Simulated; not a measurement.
# TeWSe monolayer, Janus under uniaxial strain along a, the zigzag direction, with the width clamped, part 3 of 3

Wanted: the shifts of the zone-centre modes of TeWSe monolayer, Janus with strain.

DFT PBEsol, scalar-relativistic, plane waves, PAW; PAW set soft_1.

So far, highest optical mode at the zone centre (no LO-TO term) (cm⁻¹): step 5 (zone-centre response at rest) 283; step 7 (strain 5 %) 276.

**8. Relaxation of a member: uniaxial strain of -3 % along a, the zigzag direction, with the width clamped**

The cell takes a uniaxial strain of -3 % along a, the zigzag direction, with the width clamped. The cell is held, and the atoms relax in it.

input.yaml

```yaml
crystal:
  lattice:
    - [3.2798901369, 0.0, 0.0]
    - [-1.6399450684, 2.9283177116, 0.0]
    - [0.0, 0.0, 30.4]
  atoms:
    - { symbol: W, position: [0.334351723, 0.668703446, 0.3306094079] }
    - { symbol: Se, position: [0.666105764, 0.332211528, 0.3842758109] }
    - { symbol: Te, position: [0.6662091797, 0.3324183593, 0.2686674127] }
  periodic: [true, true, false]
kpoints:
  mp_grid: { grid: [9, 9, 1] }
hamiltonian:
  xc: pbesol
  pseudopotentials: { kind: paw, paw: { folder: soft_1 }, xc_functional: pbe }
scf:
  occupations: { method: gaussian, width: 0.02 }
output:
  forces: true
  stress: true
  eigenvalues: true
relax:
  adjacent_minimum: "off"
  f_tol: 0.001
  max_steps: 60
```

Command:

```console
$ dft run input.yaml --threads 4 --pin off --max-ram 16384MiB --backend cpu --events-out ev --progress --plain --runs-dir out
```

Numbers of over 12 decimals in the logs are rounded to 6 here.

What it wrote:

```text
[...]
Crystal: 3 atoms, lattice volume = 291.979 Å³
Basis set: ecut = 420 eV, 5789 PW (Γ), exchange–correlation on 48×48×432 points (8 copies of the dense FFT grid, shifted against one another)
Bands: 28, of which v1, the nominal top of the filled ones, is band 23 counted from 1 (22 counted from 0)
Symmetry: 2 space group operations
[...]
F+E_penalty+E_count = -22584.24204688 eV   max|allowed force component| = 7.114e-5 eV/Å
  cell:  # Å, volume = 291.9786 Å³
    - [3.2798901369, -2.8001427396729823e-11, 0.0]
    - [-1.639945068425, 2.928318, 0.0]
    - [0.0, 0.0, 30.4]
  atoms:
    - { symbol: W, position: [0.334859, 0.669718, 0.330621] }
    - { symbol: Se, position: [0.665817, 0.331634, 0.384496] }
    - { symbol: Te, position: [0.665991, 0.331981, 0.268436] }
[key lines of the parts left out:]
SCF converged after 2 iterations
Free energy (F): -22584.242047 eV
Fermi energy:    -4.204019 eV
P = ½ c Tr σ = 2.2092 N/m
```

Elapsed: 36 s, on 4 threads of Arm Neoverse V1, shared host; peak memory 0.71 GiB.

The steps of the relaxation:

```
step  energy less that of the first step (eV)  largest force component (eV/Å)
   1                                   0.0000                          0.1149
   2                                   0.0033                          0.3073
   3                                  -0.0010                          0.0099
   4                                  -0.0010                          0.0071
   5                                  -0.0010                          0.0001
   6                                  -0.0010                          0.0001
```

Relaxation step 2 was tried and not accepted.

The run keeps the 2 symmetry operations that it works with, so distortions that break them were not tested.

The relaxed structure:

```
W Se Te
1.0
     3.27989    0.00000    0.00000
    -1.63995    2.92832    0.00000
     0.00000    0.00000   30.40000
W Se Te
1 1 1
Direct
  0.33486 0.66972 0.33062
  0.66582 0.33163 0.38450
  0.66599 0.33198 0.26844
```

This step gave:

- gap on the k-mesh: 1.488 eV
- area per atom: 3.202 Å²

The largest force component left is 0.071 meV/Å.

**9. Modes of this member: uniaxial strain of -3 % along a, the zigzag direction, with the width clamped**

The zone-centre modes follow for uniaxial strain of -3 % along a, the zigzag direction, with the width clamped.

input.yaml, the sections that differ from step 8:

```yaml
crystal:
  lattice:
    - [3.2798901369, 0.0, 0.0]
    - [-1.6399450684, 2.9283177116, 0.0]
    - [0.0, 0.0, 30.4]
  atoms:
    - { symbol: W, position: [0.3348587891, 0.6697175782, 0.3306207634] }
    - { symbol: Se, position: [0.6658172134, 0.3316344269, 0.384496126] }
    - { symbol: Te, position: [0.6659906641, 0.3319813282, 0.2684357421] }
  periodic: [true, true, false]
scf:
  occupations: { method: fixed }
output:
  eigenvalues: true
phonons:
  method: dfpt
# kpoints, hamiltonian: as in step 8
# relax: removed
```

What it wrote:

```text
[...]
Crystal: 3 atoms, lattice volume = 291.979 Å³
Basis set: ecut = 420 eV, 5789 PW (Γ), exchange–correlation on 48×48×432 points (8 copies of the dense FFT grid, shifted against one another)
Bands: 28, of which v1, the nominal top of the filled ones, is band 23 counted from 1 (22 counted from 0)
Symmetry: 2 space group operations
k-points: 25 of 81 (time reversal used)
[...]
k-point 24: bands = [... 19 lower, -8.2973, -7.4991, -6.4992, -5.4552, -3.4055, -2.2246, -2.0659, -0.6238, ... 1 higher]
  ° read free of the cell's end (the report's vacuum.weakly_bound_levels)
[...]
ASR residual: 1.695e-4 → 0.000e0 eV/Å²; symmetrization residual: 7.609e-5 eV/Å²
  ASR residual per site (eV/Å²): 1.69e-4 7.60e-5 7.15e-5
  Γ frequencies (cm⁻¹): 0.00 0.00 0.00 139.30 140.74 202.59 226.46 230.08 286.85
[...]
[key lines of the parts left out:]
SCF converged after 14 iterations
Free energy (F): -22584.242047 eV
Fermi energy:    -4.947759 eV
```

Elapsed: 64 s, on 4 threads; peak memory 1.2 GiB; 4.1 min of CPU time.

Numbers from this step:

- sum-rule residual before enforcement: 1.69e-4 eV/Å²
- highest optical mode at the zone centre (no LO-TO term): 286.9 cm⁻¹
- lowest optical zone-centre mode: 139.3 cm⁻¹

Without the LO-TO term. Patterns of degenerate modes are one choice out of their space. Modes at Γ, with each element's share of the kinetic energy:

```
mode  frequency (cm⁻¹)  symmetry  W %  Se %  Te %
   1               0.0  acoustic   47    20    33
   2               0.0  acoustic   47    20    33
   3               0.0  acoustic   47    20    33
   4             139.3        A'    7    33    60
   5             140.7       A''    7    33    60
   6             202.6        A'    9    30    61
   7             226.5        A'   46    46     8
   8             230.1       A''   46    47     8
   9             286.9        A'   44    51     5
```

The lowest optical mode is real, 139 cm⁻¹, and the highest lies at 286.9 cm⁻¹.

**10. The series together**

The members are set side by side, also those not shown above.

Energies are extrapolated to zero smearing, and E0 is that at rest; the cell is clamped and the atoms are relaxed. State of the crystal along the series:

```
strain (%)  E - E0 (meV/atom)  gap on mesh (eV)
        -3              11.57             1.488
        -2              4.986             1.518
        -1               1.21             1.547
         0                  0             1.499
         1              1.136             1.434
         2              4.404             1.371
         3               9.62              1.31
         4              16.61             1.251
         5              25.22             1.196
```

Optical modes are counted from below at rest and tracked from member to member by their patterns, and modes that stay within 0.3 cm⁻¹ of each other stand once; labels, where given, are those at rest, then, where named, those of the strained cell; the cell is clamped and the atoms are relaxed. Optical modes along the series:

```
strain (%)  optical mode 1 E to A'' single part (cm⁻¹)  optical mode 2 E to A' single part (cm⁻¹)  optical mode 3 A1 to A' (cm⁻¹)  optical mode 4 E to A'' single part (cm⁻¹)  optical mode 5 E to A' single part (cm⁻¹)  optical mode 6 A1 to A' (cm⁻¹)
        -3                                       140.7                                      139.3                           202.6                                       230.1                                      226.5                           286.9
        -2                                       140.6                                      139.6                           202.7                                       228.9                                      226.4                           285.6
        -1                                       140.3                                      139.8                           202.7                                       227.7                                      226.4                           284.4
         0                                         140                                        140                           202.6                                       226.2                                      226.2                           283.1
         1                                       139.6                                        140                           202.5                                       224.7                                      226.1                           281.7
         2                                       139.2                                        140                           202.4                                         223                                      225.8                           280.3
         3                                       138.7                                      139.9                           202.1                                       221.2                                      225.5                           278.9
         4                                       138.1                                      139.8                           201.8                                       219.3                                      225.1                           277.4
         5                                       137.6                                      139.5                           201.5                                       217.3                                      224.7                           275.9
```

Value and slope at zero strain of a cubic (a lower polynomial where under five rows exist) through the rows within 2 % of rest. Slopes at rest:

```
                               mode  frequency (cm⁻¹)  shift per percent of strain (cm⁻¹)
optical mode 1 E to A'' single part               140                               -0.35
 optical mode 2 E to A' single part               140                                 0.1
            optical mode 3 A1 to A'             202.6                               -0.07
optical mode 4 E to A'' single part             226.2                               -1.49
 optical mode 5 E to A' single part             226.2                               -0.17
            optical mode 6 A1 to A'             283.1                               -1.33
```

**11. Outcome**

| Property | Result |
| --- | --- |
| members | 9 |
| highest optical mode at the zone centre (no LO-TO term), at rest | 283.1 cm⁻¹ |
| optical mode 3 A1 to A', shift per percent | -0.07 cm⁻¹ |
| optical mode 4 E to A'' single part, shift per percent | -1.49 cm⁻¹ |
| optical mode 5 E to A' single part, shift per percent | -0.17 cm⁻¹ |
| optical mode 6 A1 to A', shift per percent | -1.33 cm⁻¹ |

What this shows: The strain lowers the symmetry: the level at 226.2 cm⁻¹ splits, into 217.3 and 224.7 cm⁻¹ at +5 %. Within 2 % of rest optical mode 2 E to A' single part and optical mode 3 A1 to A' bend away from a straight line, so a single slope holds only near rest. The fastest shift in the table of slopes is -1.5 cm⁻¹ for each percent (optical mode 4 E to A'' single part). The width is clamped, so the contraction across the strain that a free sheet shows is left out. These are harmonic frequencies at zero temperature: anharmonic shifts, linewidths and thermal expansion are left out. Spin-orbit coupling is left out, which can matter for the heavy elements here. The starting cell was built on a prototype and not taken from a measurement. The PAW files were made for PBE; the program adapts parts of them to the functional of the run, but their partial waves stay those of PBE, an approximation that was not tested in this session. Only the zone centre was solved, so an instability at another wavevector cannot show here. In a sheet the LO-TO splitting vanishes at the zone centre, so no such term is missing here.

[Logs are printed without paths, hosts, clocks, repeated set-up lines and the standing remarks that a program may print on its own settings, such as how far it seeks lower states.]

[Hosts, paths, dates, database ids (printed as entryN), source tags and the programs' standing remarks are cut or masked in the printed files.]
